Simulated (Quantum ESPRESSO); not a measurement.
## How biaxial strain moves the moments of MnPt

Aim: follow moments and order energies of MnPt with biaxial strain.

Main program and level: Quantum ESPRESSO 7.5; PBE; plane waves with GBRV 1.5 PBE potentials, no spin-orbit coupling.

**1. The structure**

It takes space group P4/mmm (No. 123, tetragonal). Conventional cell: a = 2.828 Å, b = 2.828 Å, c = 3.670 Å, α = 90.00°, β = 90.00°, γ = 90.00°. Mn has 8 Pt at 2.71 Å and 4 Mn at 2.83 Å nearest. Nearest to Pt lie 8 Mn at 2.71 Å and 4 Pt at 2.83 Å. Farther neighbours are not listed.

The lattice constants were typed from memory of published values and not checked against a source.

**2. Biaxial 0.97, ferro ++**

Lengths in the Cartesian xy plane scale by the factor; z is kept. Atoms keep their fractional places. Seeded atoms are those given a starting moment.

pw.in reads:

```
&CONTROL
  calculation = 'scf'
  prefix = 'pwscf'
  outdir = './tmp'
  pseudo_dir = './pseudo'
  disk_io = 'nowf'
  tprnfor = .true.
  tstress = .true.
/
&SYSTEM
  ibrav = 0
  celldm(1) = 8
  nat = 4
  ntyp = 2
  ecutwfc = 40
  ecutrho = 280
  nbnd = 44
  occupations = 'smearing'
  smearing = 'fd'
  degauss = 0.00367493
  nspin = 2
  starting_magnetization(1) = 0.2333
  starting_magnetization(2) = 0
/
&ELECTRONS
  conv_thr = 8d-09
  electron_maxstep = 150
  mixing_beta = 0.3
/
ATOMIC_SPECIES
Mn     54.9380 mn_pbe_v1.5.uspp.F.UPF
Pt    195.0840 pt_pbe_v1.4.uspp.F.UPF
CELL_PARAMETERS alat
   0.9165171704435    0.0000000000000    0.0000000000000
   0.0000000000000    0.9165171704435    0.0000000000000
   0.0000000000000    0.0000000000000    0.8669118596721
ATOMIC_POSITIONS crystal
Mn      0.0000000000    0.0000000000    0.0000000000
Mn      0.5000000000    0.5000000000    0.0000000000
Pt      0.5000000000    0.0000000000    0.5000000000
Pt      0.0000000000    0.5000000000    0.5000000000
K_POINTS automatic
8 8 8 0 0 0
```

Started as:

```console
$ OMP_NUM_THREADS=1 mpirun -n 4 pw.x -nk 4 -in pw.in > pw.out
```

The program printed:

```text
Program PWSCF v.7.5 starts

     Found identity + ( -0.5000 -0.5000  0.0000) symmetry
     This is a supercell, fractional translations are disabled
     Message from routine setup:
     using ibrav=0 with symmetry is DISCOURAGED, use correct ibrav instead

     K-points division:     npool     =       4
     Subspace diagonalization in iterative solution of the eigenvalue problem:

     bravais-lattice index     =            0
     lattice parameter (alat)  =       8.0000  a.u.
     unit-cell volume          =     372.8431 (a.u.)^3
     number of atoms/cell      =            4
     number of atomic types    =            2
     number of electrons       =        62.00
     number of Kohn-Sham states=           44
     kinetic-energy cutoff     =      40.0000  Ry
     charge density cutoff     =     280.0000  Ry
     scf convergence threshold =      8.0E-09
     mixing beta               =       0.3000
     number of iterations used =            8  plain     mixing
     Exchange-correlation=  SLA  PW   PBX  PBC
                           (   1   4   3   4   0   0   0)

     celldm(1)=   8.000000  celldm(2)=   0.000000  celldm(3)=   0.000000
     celldm(4)=   0.000000  celldm(5)=   0.000000  celldm(6)=   0.000000

     crystal axes: (cart. coord. in units of alat)
               a(1) = (   0.916517   0.000000   0.000000 )
               a(2) = (   0.000000   0.916517   0.000000 )
               a(3) = (   0.000000   0.000000   0.866912 )

     reciprocal axes: (cart. coord. in units 2 pi/alat)
               b(1) = (  1.091087  0.000000  0.000000 )
               b(2) = (  0.000000  1.091087  0.000000 )
               b(3) = (  0.000000  0.000000  1.153520 )

     PseudoPot. # 1 for Mn read from file:
     mn_pbe_v1.5.uspp.F.UPF
     Pseudo is Ultrasoft + core correction, Zval = 15.0

     PseudoPot. # 2 for Pt read from file:
     pt_pbe_v1.4.uspp.F.UPF
     Pseudo is Ultrasoft + core correction, Zval = 16.0

     atomic species   valence    mass     pseudopotential
     Mn               15.00    54.93800     Mn( 1.00)
     Pt               16.00   195.08400     Pt( 1.00)

     Starting magnetic structure
     atomic species   magnetization
     Mn              0.233
     Pt              0.000

     16 Sym. Ops., with inversion, found

   Cartesian axes

     site n.     atom                  positions (alat units)
         1        Mn     tau(   1) = (   0.0000000   0.0000000   0.0000000  )
         2        Mn     tau(   2) = (   0.4582586   0.4582586   0.0000000  )
         3        Pt     tau(   3) = (   0.4582586   0.0000000   0.4334559  )
         4        Pt     tau(   4) = (   0.0000000   0.4582586   0.4334559  )

     number of k points=    75  Fermi-Dirac smearing, width (Ry)=  0.0037
                       cart. coord. in units 2pi/alat
        k(    1) = (   0.0000000   0.0000000   0.0000000), wk =   0.0019531
        k(    2) = (   0.0000000   0.0000000   0.1441900), wk =   0.0039062
        k(    3) = (   0.0000000   0.0000000   0.2883800), wk =   0.0039062
        k(    4) = (   0.0000000   0.0000000   0.4325699), wk =   0.0039062
        k(    5) = (   0.0000000   0.0000000  -0.5767599), wk =   0.0019531
        [... 70 further k-points ...]

     Dense  grid:    29549 G-vectors     FFT dimensions: (  40,  40,  40)

     Smooth grid:    12699 G-vectors     FFT dimensions: (  30,  30,  27)

     Check: negative core charge=   -0.000035
     Generating pointlists ...
     new r_m :   0.2602 (alat units)  2.0816 (a.u.) for type    1
     new r_m :   0.2602 (alat units)  2.0816 (a.u.) for type    2

     Initial potential from superposition of free atoms

     starting charge      59.9998, renormalised to      62.0000

     negative rho (up, down):  1.845E-01 1.848E-01
     Starting wfcs are   50 randomized atomic wfcs

     Self-consistent Calculation

     iteration #  1     ecut=    40.00 Ry     beta= 0.30
     Davidson diagonalization with overlap
     ethr =  1.00E-02,  avg # of iterations =  2.9

     negative rho (up, down):  1.745E-01 1.746E-01

     total energy              =    -843.25719112 Ry
     estimated scf accuracy    <       4.50494747 Ry

     total magnetization       =     4.53 Bohr mag/cell
     absolute magnetization    =     5.02 Bohr mag/cell

     iteration #  2     ecut=    40.00 Ry     beta= 0.30
     Davidson diagonalization with overlap
     ethr =  7.27E-03,  avg # of iterations =  2.0

     negative rho (up, down):  1.743E-01 1.736E-01

     total energy              =    -843.42405297 Ry
     estimated scf accuracy    <       2.01544908 Ry

     total magnetization       =     5.96 Bohr mag/cell
     absolute magnetization    =     6.03 Bohr mag/cell

     [... further iterations left out ...]

     iteration # 14     ecut=    40.00 Ry     beta= 0.30
     Davidson diagonalization with overlap
     ethr =  1.23E-10,  avg # of iterations =  3.9

     negative rho (up, down):  1.722E-01 1.652E-01

     total energy              =    -843.88487357 Ry
     estimated scf accuracy    <       0.00000004 Ry

     total magnetization       =     7.84 Bohr mag/cell
     absolute magnetization    =     8.06 Bohr mag/cell

     iteration # 15     ecut=    40.00 Ry     beta= 0.30
     Davidson diagonalization with overlap
     ethr =  5.65E-11,  avg # of iterations =  2.0

     negative rho (up, down):  1.722E-01 1.652E-01

     Magnetic moment per site  (integrated on atomic sphere of radius R)
     atom   1 (R=0.260)  charge= 13.6166  magn=  3.5368
     atom   2 (R=0.260)  charge= 13.6166  magn=  3.5368
     atom   3 (R=0.260)  charge= 13.8100  magn=  0.3145
     atom   4 (R=0.260)  charge= 13.8100  magn=  0.3145

     End of self-consistent calculation

     Number of k-points >= 100: set verbosity='high' to print the bands.

     the Fermi energy is    20.3599 ev

!    total energy              =    -843.88487363 Ry
     estimated scf accuracy    <          4.3E-09 Ry
     smearing contrib. (-TS)   =      -0.00191582 Ry
     internal energy E=F+TS    =    -843.88295781 Ry

     The total energy is F=E-TS. E is the sum of the following terms:
     one-electron contribution =    -219.89378565 Ry
     hartree contribution      =     155.89678996 Ry
     xc contribution           =    -167.40638371 Ry
     ewald contribution        =    -612.47957842 Ry

     total magnetization       =     7.84 Bohr mag/cell
     absolute magnetization    =     8.06 Bohr mag/cell

     convergence has been achieved in  15 iterations

     negative rho (up, down):  1.722E-01 1.652E-01

     Forces acting on atoms (cartesian axes, Ry/au):

     atom    1 type  1   force =     0.00000000    0.00000000    0.00000000
     atom    2 type  1   force =     0.00000000    0.00000000    0.00000000
     atom    3 type  2   force =     0.00000000    0.00000000    0.00000000
     atom    4 type  2   force =     0.00000000    0.00000000    0.00000000

     Total force =     0.000000     Total SCF correction =     0.000000

     Computing stress (Cartesian axis) and pressure

     negative rho (up, down):  1.722E-01 1.652E-01
          total   stress  (Ry/bohr**3)                   (kbar)     P=      150.45
   0.00116443   0.00000000   0.00000000          171.29        0.00        0.00
   0.00000000   0.00116443   0.00000000            0.00      171.29        0.00
   0.00000000   0.00000000   0.00073942            0.00        0.00      108.77

=------------------------------------------------------------------------------=
   JOB DONE.
=------------------------------------------------------------------------------=
```

It took 62 s on 4 MPI ranks of Arm Neoverse V1, shared host; peak memory 0.5 GiB; 4.1 min of CPU time.

Spin moment in the atom's sphere by atom:

| atom | spin moment in the atom's sphere (μB) |
| --- | --- |
| Mn1 | 3.54 |
| Mn2 | 3.54 |
| Pt3 | 0.31 |
| Pt4 | 0.31 |

Numbers from this step:

```
smearing term TS       : 0.02607 eV
pressure               : 15.05 GPa
magnetization          : 7.838 μB
absolute magnetization : 8.06 μB
final state            : ferromagnetic
```

**3. Biaxial 0.97, antiferro +-**

pw.in, as its differences from that of step 2:

```diff
@@ -13,6 +13,6 @@
   nat = 4
-  ntyp = 2
+  ntyp = 3
   ecutwfc = 40
   ecutrho = 280
-  nbnd = 44
+  nbnd = 41
   occupations = 'smearing'
@@ -22,3 +22,4 @@
   starting_magnetization(1) = 0.2333
-  starting_magnetization(2) = 0
+  starting_magnetization(2) = -0.2333
+  starting_magnetization(3) = 0
 /
@@ -30,3 +31,4 @@
 ATOMIC_SPECIES
-Mn     54.9380 mn_pbe_v1.5.uspp.F.UPF
+Mn1    54.9380 mn_pbe_v1.5.uspp.F.UPF
+Mn2    54.9380 mn_pbe_v1.5.uspp.F.UPF
 Pt    195.0840 pt_pbe_v1.4.uspp.F.UPF
@@ -37,4 +39,4 @@
 ATOMIC_POSITIONS crystal
-Mn      0.0000000000    0.0000000000    0.0000000000
-Mn      0.5000000000    0.5000000000    0.0000000000
+Mn1     0.0000000000    0.0000000000    0.0000000000
+Mn2     0.5000000000    0.5000000000    0.0000000000
 Pt      0.5000000000    0.0000000000    0.5000000000
```

The program printed:

```text
     [... lines left out ...]
Program PWSCF v.7.5 starts
     [... lines left out ...]
     number of atoms/cell      =            4
     [... lines left out ...]
     number of electrons       =        62.00
     number of Kohn-Sham states=           41
     kinetic-energy cutoff     =      40.0000  Ry
     charge density cutoff     =     280.0000  Ry
     scf convergence threshold =      8.0E-09
     [... lines left out ...]
     16 Sym. Ops., with inversion, found
     [... lines left out ...]
     number of k points=    75  Fermi-Dirac smearing, width (Ry)=  0.0037
     [... lines left out ...]
     iteration # 14     ecut=    40.00 Ry     beta= 0.30
     [... lines left out ...]
     Magnetic moment per site  (integrated on atomic sphere of radius R)
     atom   1 (R=0.260)  charge= 13.6013  magn=  3.5504
     atom   2 (R=0.260)  charge= 13.6013  magn= -3.5504
     atom   3 (R=0.260)  charge= 13.8135  magn=  0.0000
     atom   4 (R=0.260)  charge= 13.8135  magn=  0.0000
     [... lines left out ...]
     the Fermi energy is    20.9146 ev
!    total energy              =    -843.94530171 Ry
     estimated scf accuracy    <          6.0E-09 Ry
     smearing contrib. (-TS)   =      -0.00054194 Ry
     [... lines left out ...]
     total magnetization       =    -0.00 Bohr mag/cell
     absolute magnetization    =     7.53 Bohr mag/cell
     convergence has been achieved in  14 iterations
     [... lines left out ...]
     Total force =     0.000000     Total SCF correction =     0.000000
     [... lines left out ...]
          total   stress  (Ry/bohr**3)                   (kbar)     P=      110.32
     [... lines left out ...]
```

Wall time 54 s (4 MPI ranks); peak memory 0.5 GiB.

Spin moment in the atom's sphere by atom:

| atom | spin moment in the atom's sphere (μB) |
| --- | --- |
| Mn1 | 3.55 |
| Mn2 | -3.55 |
| Pt3 | 0.00 |
| Pt4 | 0.00 |

Read from the output:

```
smearing term TS       : 0.007374 eV
pressure               : 11.03 GPa
magnetization          : 0 μB
absolute magnetization : 7.534 μB
final state            : antiferromagnetic
```

**4. Biaxial 0.97, no spin polarisation**

pw.in, as its differences from that of step 3:

```diff
@@ -13,3 +13,3 @@
   nat = 4
-  ntyp = 3
+  ntyp = 2
   ecutwfc = 40
@@ -20,6 +20,2 @@
   degauss = 0.00367493
-  nspin = 2
-  starting_magnetization(1) = 0.2333
-  starting_magnetization(2) = -0.2333
-  starting_magnetization(3) = 0
 /
@@ -31,4 +27,3 @@
 ATOMIC_SPECIES
-Mn1    54.9380 mn_pbe_v1.5.uspp.F.UPF
-Mn2    54.9380 mn_pbe_v1.5.uspp.F.UPF
+Mn     54.9380 mn_pbe_v1.5.uspp.F.UPF
 Pt    195.0840 pt_pbe_v1.4.uspp.F.UPF
@@ -39,4 +34,4 @@
 ATOMIC_POSITIONS crystal
-Mn1     0.0000000000    0.0000000000    0.0000000000
-Mn2     0.5000000000    0.5000000000    0.0000000000
+Mn      0.0000000000    0.0000000000    0.0000000000
+Mn      0.5000000000    0.5000000000    0.0000000000
 Pt      0.5000000000    0.0000000000    0.5000000000
```

The program printed:

```text
     [... lines left out ...]
Program PWSCF v.7.5 starts
     [... lines left out ...]
     number of atoms/cell      =            4
     [... lines left out ...]
     number of electrons       =        62.00
     number of Kohn-Sham states=           41
     kinetic-energy cutoff     =      40.0000  Ry
     charge density cutoff     =     280.0000  Ry
     scf convergence threshold =      8.0E-09
     [... lines left out ...]
     16 Sym. Ops., with inversion, found
     [... lines left out ...]
     number of k points=    75  Fermi-Dirac smearing, width (Ry)=  0.0037
     [... lines left out ...]
     iteration # 13     ecut=    40.00 Ry     beta= 0.30
     [... lines left out ...]
     the Fermi energy is    20.2622 ev
!    total energy              =    -843.79415207 Ry
     estimated scf accuracy    <          1.4E-09 Ry
     smearing contrib. (-TS)   =      -0.00550815 Ry
     [... lines left out ...]
     convergence has been achieved in  13 iterations
     [... lines left out ...]
     Total force =     0.000000     Total SCF correction =     0.000000
     [... lines left out ...]
          total   stress  (Ry/bohr**3)                   (kbar)     P=     -112.90
     [... lines left out ...]
```

It took 25 s on 4 MPI ranks; peak memory 0.39 GiB.

Read from the output:

| Item | Value |
| --- | --- |
| smearing term TS | 0.07494 eV |
| pressure | -11.29 GPa |
| final state | non-magnetic (no spin polarisation) |

**5. Biaxial 1.03, ferro ++**

pw.in, as its differences from that of step 4:

```diff
@@ -16,3 +16,3 @@
   ecutrho = 280
-  nbnd = 41
+  nbnd = 44
   occupations = 'smearing'
@@ -20,2 +20,5 @@
   degauss = 0.00367493
+  nspin = 2
+  starting_magnetization(1) = 0.2333
+  starting_magnetization(2) = 0
 /
@@ -30,4 +33,4 @@
 CELL_PARAMETERS alat
-   0.9165171704435    0.0000000000000    0.0000000000000
-   0.0000000000000    0.9165171704435    0.0000000000000
+   0.9732089541823    0.0000000000000    0.0000000000000
+   0.0000000000000    0.9732089541823    0.0000000000000
    0.0000000000000    0.0000000000000    0.8669118596721
```

The program printed:

```text
     [... lines left out ...]
Program PWSCF v.7.5 starts
     [... lines left out ...]
     number of atoms/cell      =            4
     [... lines left out ...]
     number of electrons       =        62.00
     number of Kohn-Sham states=           44
     kinetic-energy cutoff     =      40.0000  Ry
     charge density cutoff     =     280.0000  Ry
     scf convergence threshold =      8.0E-09
     [... lines left out ...]
     16 Sym. Ops., with inversion, found
     [... lines left out ...]
     number of k points=    75  Fermi-Dirac smearing, width (Ry)=  0.0037
     [... lines left out ...]
     iteration # 14     ecut=    40.00 Ry     beta= 0.30
     [... lines left out ...]
     Magnetic moment per site  (integrated on atomic sphere of radius R)
     atom   1 (R=0.269)  charge= 13.6119  magn=  3.8953
     atom   2 (R=0.269)  charge= 13.6119  magn=  3.8952
     atom   3 (R=0.269)  charge= 13.9936  magn=  0.3784
     atom   4 (R=0.269)  charge= 13.9936  magn=  0.3784
     [... lines left out ...]
     the Fermi energy is    17.5888 ev
!    total energy              =    -843.90428237 Ry
     estimated scf accuracy    <          1.3E-09 Ry
     smearing contrib. (-TS)   =      -0.00107706 Ry
     [... lines left out ...]
     total magnetization       =     8.71 Bohr mag/cell
     absolute magnetization    =     8.91 Bohr mag/cell
     convergence has been achieved in  14 iterations
     [... lines left out ...]
     Total force =     0.000000     Total SCF correction =     0.000000
     [... lines left out ...]
          total   stress  (Ry/bohr**3)                   (kbar)     P=      -57.70
     [... lines left out ...]
```

The job ended after 58 s (4 MPI ranks; peak memory 0.54 GiB; 3.8 min of CPU time).

Numbers from this step:

```yaml
smearing_term_ts: 0.01465 eV
pressure: -5.770 GPa
magnetization: 8.714 μB
absolute_magnetization: 8.912 μB
final_state: ferromagnetic
largest_moment: 3.895 μB
```

**6. The series**

The runs not shown differ from these in the moved quantity alone.

States, by row:

| biaxial | ferro ++ | antiferro +- | no spin polarisation |
| --- | --- | --- | --- |
| 0.97 | ferromagnetic | antiferromagnetic | non-magnetic |
| 0.98 | ferromagnetic | antiferromagnetic | non-magnetic |
| 0.99 | ferromagnetic | antiferromagnetic | non-magnetic |
| 1 | ferromagnetic | antiferromagnetic | non-magnetic |
| 1.01 | ferromagnetic | antiferromagnetic | non-magnetic |
| 1.02 | ferromagnetic | antiferromagnetic | non-magnetic |
| 1.03 | ferromagnetic | antiferromagnetic | non-magnetic |

Table of largest site moment by biaxial:

| biaxial (factor) | ferro ++ (μB) | antiferro +- (μB) |
| --- | --- | --- |
| 0.9700 | 3.54 | 3.55 |
| 0.9800 | 3.62 | 3.61 |
| 0.9900 | 3.68 | 3.67 |
| 1.0000 | 3.75 | 3.72 |
| 1.0100 | 3.80 | 3.77 |
| 1.0200 | 3.85 | 3.82 |
| 1.0300 | 3.90 | 3.86 |

Energy less that of the parallel start against biaxial; values in meV a seeded atom:

| biaxial (factor) | antiferro +- | no spin polarisation |
| --- | --- | --- |
| 0.9700 | -411 | 617 |
| 0.9800 | -389 | 735 |
| 0.9900 | -365 | 852 |
| 1.0000 | -340 | 969 |
| 1.0100 | -315 | 1084 |
| 1.0200 | -290 | 1197 |
| 1.0300 | -266 | 1307 |

Table of energy over the lowest by biaxial; values in meV an atom:

| biaxial (factor) | ferro ++ | antiferro +- | no spin polarisation |
| --- | --- | --- | --- |
| 0.9700 | 232 | 26.6 | 541 |
| 0.9800 | 204 | 10.0 | 572 |
| 0.9900 | 184 | 1.44 | 610 |
| 1.0000 | 170 | 0 | 655 |
| 1.0100 | 163 | 5.20 | 705 |
| 1.0200 | 161 | 16.4 | 760 |
| 1.0300 | 166 | 33.1 | 819 |

**7. Summary of results**

```
moment, parallel start       : 3.54 to 3.90 μB
states met from these starts : antiferromagnetic and ferromagnetic
```

In words: The moment of the parallel start goes from 3.54 μB at 0.97 to 3.90 μB at 1.03. The net moment of the cell goes from 7.84 to 8.71 μB. The radius of the spheres follows the nearest distance, so part of the change of the site moments is the spheres'. The largest moment of the start antiferro +- lies between 3.55 and 3.86 μB. The start antiferro +- lies under the parallel one at every finished point, by 266 to 411 meV a seeded atom.

[Logs and program files are shortened in this print: banners, set-up blocks, solver, clock and traceback lines can be left out without a mark of their own.]

[Logs are printed without paths, hosts, clocks, repeated set-up lines and the standing remarks that a program may print on its own settings, such as how far it seeks lower states.]

[Hosts, paths, dates, database ids (printed as entryN), source tags and the programs' standing remarks are cut or masked in the printed files.]

[Where a cell is said to come from a database of computed structures, the database is the Materials Project.]
